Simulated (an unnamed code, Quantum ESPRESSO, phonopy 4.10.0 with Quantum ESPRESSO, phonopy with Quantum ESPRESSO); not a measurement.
# BaMo (Pm-3m): what a setting does to phonons from forces

Aim: how the phonons of BaMo (Pm-3m) from displaced cells move with one setting.

Calculated with Quantum ESPRESSO 7.5; DFT PBE, plane waves, GBRV ultrasoft pseudopotentials (first level).

This is a report of a sequence of runs, with most program output left out.

The structure was built from a prototype and need not be the compound's stable phase.

## 1. Starting point

Symmetry: Pm-3m, No. 221, cubic system. Conventional cell: a = 4.211 Å, b = 4.211 Å, c = 4.211 Å, α = 90.00°, β = 90.00°, γ = 90.00°. Nearest to Ba lie 8 Mo at 3.65 Å. Mo has 8 Ba at 3.65 Å nearest. Farther neighbours are not listed.

Coordinates:

```cif
data_structure
_symmetry_space_group_name_H-M 'Pm-3m'
_symmetry_Int_Tables_number 221
_cell_length_a 4.2110
_cell_length_b 4.2110
_cell_length_c 4.2110
_cell_angle_alpha 90.000
_cell_angle_beta 90.000
_cell_angle_gamma 90.000
_cell_volume 74.67
loop_
_atom_site_label
_atom_site_type_symbol
_atom_site_symmetry_multiplicity
_atom_site_Wyckoff_symbol
_atom_site_fract_x
_atom_site_fract_y
_atom_site_fract_z
_atom_site_occupancy
Ba1 Ba 1 a 0.00000 0.00000 0.00000 1
Mo1 Mo 1 b 0.50000 0.50000 0.50000 1
```

## 2. A probe with smearing

A cheap run with smearing and empty bands tells whether the crystal has a gap, which sets the smearing width and the k meshes later on.

This step: DFT PBE, scalar-relativistic, plane waves, PAW; PAW set soft_1 (unnamed code).

Contents of input.yaml:

```yaml
crystal:
  lattice:
    - [4.21096906, 0.0, 0.0]
    - [0.0, 4.21096906, 0.0]
    - [0.0, 0.0, 4.21096906]
  atoms:
    - { symbol: Ba, position: [0.0, 0.0, 0.0] }
    - { symbol: Mo, position: [0.5, 0.5, 0.5] }
kpoints:
  mp_grid: { grid: [4, 4, 4] }
hamiltonian:
  xc: pbe
  pseudopotentials: { kind: paw, paw: { folder: soft_1 } }
scf:
  occupations: { method: gaussian, width: 0.1 }
output:
  forces: true
  stress: true
  eigenvalues: true
```

Run with:

```sh
> dft run input.yaml --threads 4 --pin off --max-ram 9216MiB --backend cpu --events-out ev --progress --plain --runs-dir out
```

Elapsed: 0.59 s, on 4 threads of Arm Neoverse V1, shared host; peak memory 0.33 GiB.

Worked out from the results:

```yaml
pressure: -6.837 GPa
volume_per_atom: 37.34 Å³
gap_on_the_k_mesh: 0 eV
```

No gap opens on this mesh, so smearing is kept; the start stands at -6.8 GPa.

## 3. Relaxing the cell, Quantum ESPRESSO PBE

A level has its own equilibrium cell, which is sought here. Plane waves with GBRV ultrasoft potentials: the basis doesn't move with the atoms and converges with the cutoff.

This step: DFT PBE, plane waves, GBRV ultrasoft pseudopotentials (Quantum ESPRESSO 7.5).

Contents of relax.py:

```python
import os
import numpy as np
from ase.io import read, write
from ase.calculators.espresso import Espresso, EspressoProfile
from ase.constraints import FixSymmetry
from ase.optimize import BFGS
from ase.filters import FrechetCellFilter

def calculator(label):
    return Espresso(profile=EspressoProfile(command='mpirun -n 4 pw.x -nk 4', pseudo_dir=os.path.abspath('pseudo')), directory=label,
                    pseudopotentials={'Ba': 'Ba.upf', 'Mo': 'Mo.upf'}, kpts=(10, 10, 10),
                    input_data=dict(ecutwfc=54.0, ecutrho=324.0, occupations='smearing', smearing='fd', degauss=0.00735, conv_thr=1e-10,
                                    mixing_beta=0.7, electron_maxstep=200, tprnfor=True, tstress=True, disk_io='none'))

atoms = read('POSCAR')
atoms.set_constraint(FixSymmetry(atoms, symprec=1e-3))
atoms.calc = calculator('relax')
opt = BFGS(FrechetCellFilter(atoms), trajectory='relax.traj')
if not opt.run(fmax=0.002, steps=80):
    raise RuntimeError('relaxation not converged')
print('cell', atoms.cell.cellpar().round(4), 'volume per atom', round(atoms.get_volume() / len(atoms), 4))
```

Contents of POSCAR:

```
Ba Mo
 1.0000000000000000
     4.2109690600000000    0.0000000000000000    0.0000000000000000
     0.0000000000000000    4.2109690600000000    0.0000000000000000
     0.0000000000000000    0.0000000000000000    4.2109690600000000
 Ba  Mo 
   1   1
Direct
  0.0000000000000000  0.0000000000000000  0.0000000000000000
  0.5000000000000000  0.5000000000000000  0.5000000000000000
```

Run with:

```sh
> python relax.py
```

The steps of the relaxation:

```tsv
step	energy less that of the first step (eV)	volume (Å³)
1	0.0000	74.67
2	-0.0918	72.32
3	-0.5858	53.58
4	-0.5878	51.92
5	-0.5884	52.42
```

```tsv
conventional cell, symmetrised	before	after	change
a (Å)	4.211	3.743	-11.1 %
b (Å)	4.211	3.743	-11.1 %
c (Å)	4.211	3.743	-11.1 %
volume (Å³/atom)	37.34	26.21	-29.8 %
```

Final coordinates:

```xyz
2
Lattice="3.7426 0.0000 0.0000 0.0000 3.7426 0.0000 0.0000 0.0000 3.7426" Properties=species:S:1:pos:R:3 pbc="T T T"
Ba    0.0000    0.0000    0.0000
Mo    1.8713    1.8713    1.8713
```

Worked out from the results:

```
volume per atom : 26.21 Å³
```

The cutoff is raised for this step, since the stress converges more slowly than the forces and a low one would shrink the cell.

## 4. Forces on displaced atoms, k mesh 13×13×13

At the zone centre all cells move alike, so single atoms of the unit cell are moved, by 0.02 Å along the few directions that symmetry leaves unlike.

Contents of forces.py:

```python
import os
import numpy as np
from ase.io import read, write
from ase.calculators.espresso import Espresso, EspressoProfile
from glob import glob

def calculator(label):
    return Espresso(profile=EspressoProfile(command='mpirun -n 4 pw.x -nk 4', pseudo_dir=os.path.abspath('pseudo')), directory=label,
                    pseudopotentials={'Ba': 'Ba.upf', 'Mo': 'Mo.upf'}, kpts=(13, 13, 13),
                    input_data=dict(ecutwfc=40.0, ecutrho=240.0, occupations='smearing', smearing='fd', degauss=0.00735, conv_thr=1e-10,
                                    mixing_beta=0.7, electron_maxstep=200, tprnfor=True, tstress=False, disk_io='none'))

forces = []
for name in sorted(glob('POSCAR-*')):
    atoms = read(name, format='vasp')
    atoms.calc = calculator(name.replace('POSCAR', 'disp'))
    forces.append(atoms.get_forces())
    print(name, 'energy', round(atoms.get_potential_energy(), 6), 'eV  largest force', round(float(abs(forces[-1]).max()), 5), 'eV/A', flush=True)
np.save('forces.npy', np.array(forces))
```

Contents of POSCAR:

```
Ba Mo
 1.0000000000000000
     3.7425847999999982    0.0000000000000000    0.0000000000000000
     0.0000000000000000    3.7425847999999982    0.0000000000000000
     0.0000000000000000    0.0000000000000000    3.7425847999999982
 Ba  Mo 
   1   1
Direct
  0.0000000000000000  0.0000000000000000  0.0000000000000000
  0.5000000000000000  0.5000000000000000  0.5000000000000000
```

Contents of displace.py:

```python
import phonopy
from phonopy.interface.calculator import read_crystal_structure, write_supercells_with_displacements

cell, info = read_crystal_structure('POSCAR', interface_mode='vasp')
ph = phonopy.Phonopy(cell, supercell_matrix=[1, 1, 1], primitive_matrix='P')
ph.generate_displacements(distance=0.02)
write_supercells_with_displacements('vasp', ph.supercell, ph.supercells_with_displacements)
ph.save('phonopy_disp.yaml')
print(len(ph.supercells_with_displacements), 'displaced supercells of', len(ph.supercell), 'atoms')
```

Run with:

```sh
> python displace.py
> python forces.py
```

The largest force component is 0.067 eV/Å. The forces are taken at 40 Ry, well under the cutoff of the relaxation, so they carry a larger basis error.

## 5. Force constants by phonopy, k mesh 13×13×13

Forces over shifts give the constants, symmetry fills in the rest, and the drift of the forces is removed so that the acoustic modes vanish at Γ.

Contents of phonons.py:

```python
import numpy as np
import phonopy

ph = phonopy.load('phonopy_disp.yaml', produce_fc=False, is_nac=False)
f = np.load('forces.npy')
ph.forces = f - f.mean(axis=1, keepdims=True)
ph.produce_force_constants()
ph.symmetrize_force_constants()
ph.run_qpoints([[0, 0, 0]])
print('THz', np.round(ph.qpoints.frequencies[0], 3))
ph.set_irreps([0, 0, 0], degeneracy_tolerance=0.05)
ph.show_irreps()
```

Run with:

```sh
> python phonons.py
```

Worked out from the results:

| Property | Result |
| --- | --- |
| highest optical zone-centre mode (no LO-TO term) | 126.9 cm⁻¹ |
| lowest optical zone-centre mode | 126.9 cm⁻¹ |

No LO-TO term; unit eigenvectors of the mass-weighted matrix. Modes at Γ, with each element's share of the kinetic energy:

```tsv
mode	frequency (cm⁻¹)	symmetry	Ba %	Mo %
1	0.0	T1u	59	41
2	0.0	T1u	59	41
3	0.0	T1u	59	41
4	126.9	T1u	41	59
5	126.9	T1u	41	59
6	126.9	T1u	41	59
```

Displacements in mode 4 (126.9 cm⁻¹), the largest set to 1:
```
Ba1  0.00  0.00 -0.70
Mo2  0.00  0.00  1.00
```

The lowest optical mode at Γ lies at 127 cm⁻¹.

## 6. Displaced cells, k mesh 4×4×4

Forces are sums over the zone, so the k mesh is scanned at a fixed cell.

Changes to forces.py since step 4:

```diff
@@ -8,3 +8,3 @@
     return Espresso(profile=EspressoProfile(command='mpirun -n 4 pw.x -nk 4', pseudo_dir=os.path.abspath('pseudo')), directory=label,
-                    pseudopotentials={'Ba': 'Ba.upf', 'Mo': 'Mo.upf'}, kpts=(13, 13, 13),
+                    pseudopotentials={'Ba': 'Ba.upf', 'Mo': 'Mo.upf'}, kpts=(4, 4, 4),
                     input_data=dict(ecutwfc=40.0, ecutrho=240.0, occupations='smearing', smearing='fd', degauss=0.00735, conv_thr=1e-10,
```

POSCAR is that of step 4.

displace.py is that of step 4.

Run with:

```sh
> python displace.py
> python forces.py
```

The largest force component is 0.085 eV/Å.

## 7. From forces to phonons, k mesh 4×4×4

phonons.py is that of step 5.

Run with:

```sh
> python phonons.py
```

The highest optical mode goes from 127 cm⁻¹ in the first run to 143 cm⁻¹ in the same cell.

## 8. Side by side: Quantum ESPRESSO PBE GBRV ultrasoft 40 (own cell), k 13x13x13 and Quantum ESPRESSO PBE GBRV ultrasoft 40, k 4x4x4

Both runs label their modes, so like is set beside like.

Numbers from this step:

```
root-mean-square difference : 16.09 cm⁻¹
largest difference          : 16.09 cm⁻¹
```

Optical modes, paired by symmetry label. Frequencies side by side, by row:

```tsv
q (reciprocal lattice)	mode	Quantum ESPRESSO PBE GBRV ultrasoft 40 (own cell), k 13x13x13 (cm⁻¹)	Quantum ESPRESSO PBE GBRV ultrasoft 40, k 4x4x4 (cm⁻¹)
0 0 0	4	126.9	143
0 0 0	5	126.9	143
0 0 0	6	126.9	143
```

The largest difference on the solved modes is 16.1 cm⁻¹, 13 % of the first level's highest frequency, on a mode that goes from 127 to 143 cm⁻¹.

## 9. Forces on displaced atoms, k mesh 6×6×6

Changes to forces.py since step 6:

```diff
@@ -8,3 +8,3 @@
     return Espresso(profile=EspressoProfile(command='mpirun -n 4 pw.x -nk 4', pseudo_dir=os.path.abspath('pseudo')), directory=label,
-                    pseudopotentials={'Ba': 'Ba.upf', 'Mo': 'Mo.upf'}, kpts=(4, 4, 4),
+                    pseudopotentials={'Ba': 'Ba.upf', 'Mo': 'Mo.upf'}, kpts=(6, 6, 6),
                     input_data=dict(ecutwfc=40.0, ecutrho=240.0, occupations='smearing', smearing='fd', degauss=0.00735, conv_thr=1e-10,
```

POSCAR is that of step 6.

displace.py is that of step 6.

Run with:

```sh
> python displace.py
> python forces.py
```

The largest force component is 0.063 eV/Å.

## 10. Force constants by phonopy, k mesh 6×6×6

phonons.py is that of step 7.

Run with:

```sh
> python phonons.py
```

The highest optical mode goes from 127 cm⁻¹ in the first run to 123 cm⁻¹ in the same cell.

## 11. The two compared: Quantum ESPRESSO PBE GBRV ultrasoft 40 (own cell), k 13x13x13 and Quantum ESPRESSO PBE GBRV ultrasoft 40, k 6x6x6

Worked out from the results:

- root-mean-square difference: 4.29 cm⁻¹
- largest difference: 4.29 cm⁻¹

Optical modes, paired by symmetry label. Frequencies side by side, by row:

```tsv
q (reciprocal lattice)	mode	Quantum ESPRESSO PBE GBRV ultrasoft 40 (own cell), k 13x13x13 (cm⁻¹)	Quantum ESPRESSO PBE GBRV ultrasoft 40, k 6x6x6 (cm⁻¹)
0 0 0	4	126.9	122.6
0 0 0	5	126.9	122.6
0 0 0	6	126.9	122.6
```

The largest difference on the solved modes is 4.3 cm⁻¹, 3.4 % of the first level's highest frequency, on a mode that goes from 127 to 123 cm⁻¹.

## 12. Forces on displaced atoms, k mesh 9×9×9

Changes to forces.py since step 9:

```diff
@@ -8,3 +8,3 @@
     return Espresso(profile=EspressoProfile(command='mpirun -n 4 pw.x -nk 4', pseudo_dir=os.path.abspath('pseudo')), directory=label,
-                    pseudopotentials={'Ba': 'Ba.upf', 'Mo': 'Mo.upf'}, kpts=(6, 6, 6),
+                    pseudopotentials={'Ba': 'Ba.upf', 'Mo': 'Mo.upf'}, kpts=(9, 9, 9),
                     input_data=dict(ecutwfc=40.0, ecutrho=240.0, occupations='smearing', smearing='fd', degauss=0.00735, conv_thr=1e-10,
```

POSCAR is that of step 9.

displace.py is that of step 9.

Run with:

```sh
> python displace.py
> python forces.py
```

The largest force component is 0.068 eV/Å.

## 13. Force constants by phonopy, k mesh 9×9×9

phonons.py is that of step 10.

Run with:

```sh
> python phonons.py
```

The highest optical mode goes from 126.9 cm⁻¹ in the first run to 127.8 cm⁻¹ in the same cell.

## 14. Side by side: Quantum ESPRESSO PBE GBRV ultrasoft 40 (own cell), k 13x13x13 and Quantum ESPRESSO PBE GBRV ultrasoft 40, k 9x9x9

Modes are paired by rank here, not by symmetry.

Worked out from the results:

```yaml
root_mean_square_difference: 0.87 cm⁻¹
largest_difference: 0.87 cm⁻¹
```

Mode numbers are those of the first run; the acoustic modes at Γ are left out. Frequencies side by side, by row:

```tsv
q (reciprocal lattice)	mode	Quantum ESPRESSO PBE GBRV ultrasoft 40 (own cell), k 13x13x13 (cm⁻¹)	Quantum ESPRESSO PBE GBRV ultrasoft 40, k 9x9x9 (cm⁻¹)
0 0 0	4	126.9	127.8
0 0 0	5	126.9	127.8
0 0 0	6	126.9	127.8
```

The largest difference on the solved modes is 0.87 cm⁻¹, 0.69 % of the first level's highest frequency.

## 15. Forces on displaced atoms, k mesh 12×12×12

Changes to forces.py since step 12:

```diff
@@ -8,3 +8,3 @@
     return Espresso(profile=EspressoProfile(command='mpirun -n 4 pw.x -nk 4', pseudo_dir=os.path.abspath('pseudo')), directory=label,
-                    pseudopotentials={'Ba': 'Ba.upf', 'Mo': 'Mo.upf'}, kpts=(9, 9, 9),
+                    pseudopotentials={'Ba': 'Ba.upf', 'Mo': 'Mo.upf'}, kpts=(12, 12, 12),
                     input_data=dict(ecutwfc=40.0, ecutrho=240.0, occupations='smearing', smearing='fd', degauss=0.00735, conv_thr=1e-10,
```

POSCAR is that of step 12.

displace.py is that of step 12.

Run with:

```sh
> python displace.py
> python forces.py
```

The largest force component is 0.067 eV/Å.

## 16. Force constants by phonopy, k mesh 12×12×12

phonons.py is that of step 13.

Run with:

```sh
> python phonons.py
```

The highest optical mode goes from 126.9 cm⁻¹ in the first run to 127.1 cm⁻¹ in the same cell.

## 17. The two compared: Quantum ESPRESSO PBE GBRV ultrasoft 40 (own cell), k 13x13x13 and Quantum ESPRESSO PBE GBRV ultrasoft 40, k 12x12x12

Worked out from the results:

- root-mean-square difference: 0.18 cm⁻¹
- largest difference: 0.18 cm⁻¹

Mode numbers are those of the first run; the acoustic modes at Γ are left out. Frequencies side by side, by row:

```tsv
q (reciprocal lattice)	mode	Quantum ESPRESSO PBE GBRV ultrasoft 40 (own cell), k 13x13x13 (cm⁻¹)	Quantum ESPRESSO PBE GBRV ultrasoft 40, k 12x12x12 (cm⁻¹)
0 0 0	4	126.9	127.1
0 0 0	5	126.9	127.1
0 0 0	6	126.9	127.1
```

The largest difference on the solved modes is 0.18 cm⁻¹, 0.14 % of the first level's highest frequency.

## 18. The ladder

Results are set side by side.

Optical modes at the zone centre, no LO-TO term. Levels:

```tsv
level	volume (Å³/atom)	highest (cm⁻¹)	median (cm⁻¹)	lowest optical (cm⁻¹)	imaginary modes
Quantum ESPRESSO PBE GBRV ultrasoft 40 (own cell), k 13x13x13	26.21	126.9	126.9	126.9	0
Quantum ESPRESSO PBE GBRV ultrasoft 40, k 4x4x4	26.21	143	143	143	0
Quantum ESPRESSO PBE GBRV ultrasoft 40, k 6x6x6	26.21	122.6	122.6	122.6	0
Quantum ESPRESSO PBE GBRV ultrasoft 40, k 9x9x9	26.21	127.8	127.8	127.8	0
Quantum ESPRESSO PBE GBRV ultrasoft 40, k 12x12x12	26.21	127.1	127.1	127.1	0
```

The highest mode spans 122.6 to 143.0 cm⁻¹ over the rows.

## 19. Outcome

| Quantity | Value |
| --- | --- |
| space group after relaxation | Pm-3m |
| highest and lowest optical mode, Quantum ESPRESSO PBE GBRV ultrasoft 40 (own cell), k 13x13x13 | 127 and 127 cm⁻¹ |
| highest and lowest optical mode, Quantum ESPRESSO PBE GBRV ultrasoft 40, k 4x4x4 | 143 and 143 cm⁻¹ |
| highest and lowest optical mode, Quantum ESPRESSO PBE GBRV ultrasoft 40, k 6x6x6 | 123 and 123 cm⁻¹ |
| highest and lowest optical mode, Quantum ESPRESSO PBE GBRV ultrasoft 40, k 9x9x9 | 128 and 128 cm⁻¹ |
| highest and lowest optical mode, Quantum ESPRESSO PBE GBRV ultrasoft 40, k 12x12x12 | 127 and 127 cm⁻¹ |
| highest optical zone-centre mode (no LO-TO term) (first level) | 126.9 cm⁻¹ |

What this shows: Of the settings tried, k 9x9x9 and k 12x12x12 hold all modes within 1 cm⁻¹ of the first run, whose highest mode lies at 127 cm⁻¹. With Quantum ESPRESSO PBE the optical modes of BaMo at the zone centre lie at 127 cm⁻¹, so it is stable at Γ. No row of the table has an imaginary mode at the zone centre; other wavevectors were not solved. Against the first run, k 12x12x12 comes nearest (0.2 cm⁻¹ at most) and k 4x4x4 is farthest (16.1 cm⁻¹). The first run is the reference of this series, not a converged limit; all members share its relaxed cell. These are harmonic frequencies at zero temperature: anharmonic shifts and linewidths and thermal expansion are left out. Spin-orbit coupling is left out, which can matter for the heavy elements here. In a metal the frequencies hang on the k mesh and the smearing, most of all near Kohn anomalies. The structure is a hypothetical one, built on a prototype.

[Host names and launcher messages were left out of these logs when they were recorded.]

[Logs are printed without paths, hosts, clocks, repeated set-up lines and the standing remarks that a program may print on its own settings, such as how far it seeks lower states.]

[Hosts, paths, dates, database ids (printed as entryN), source tags and the programs' standing remarks are cut or masked in the printed files.]
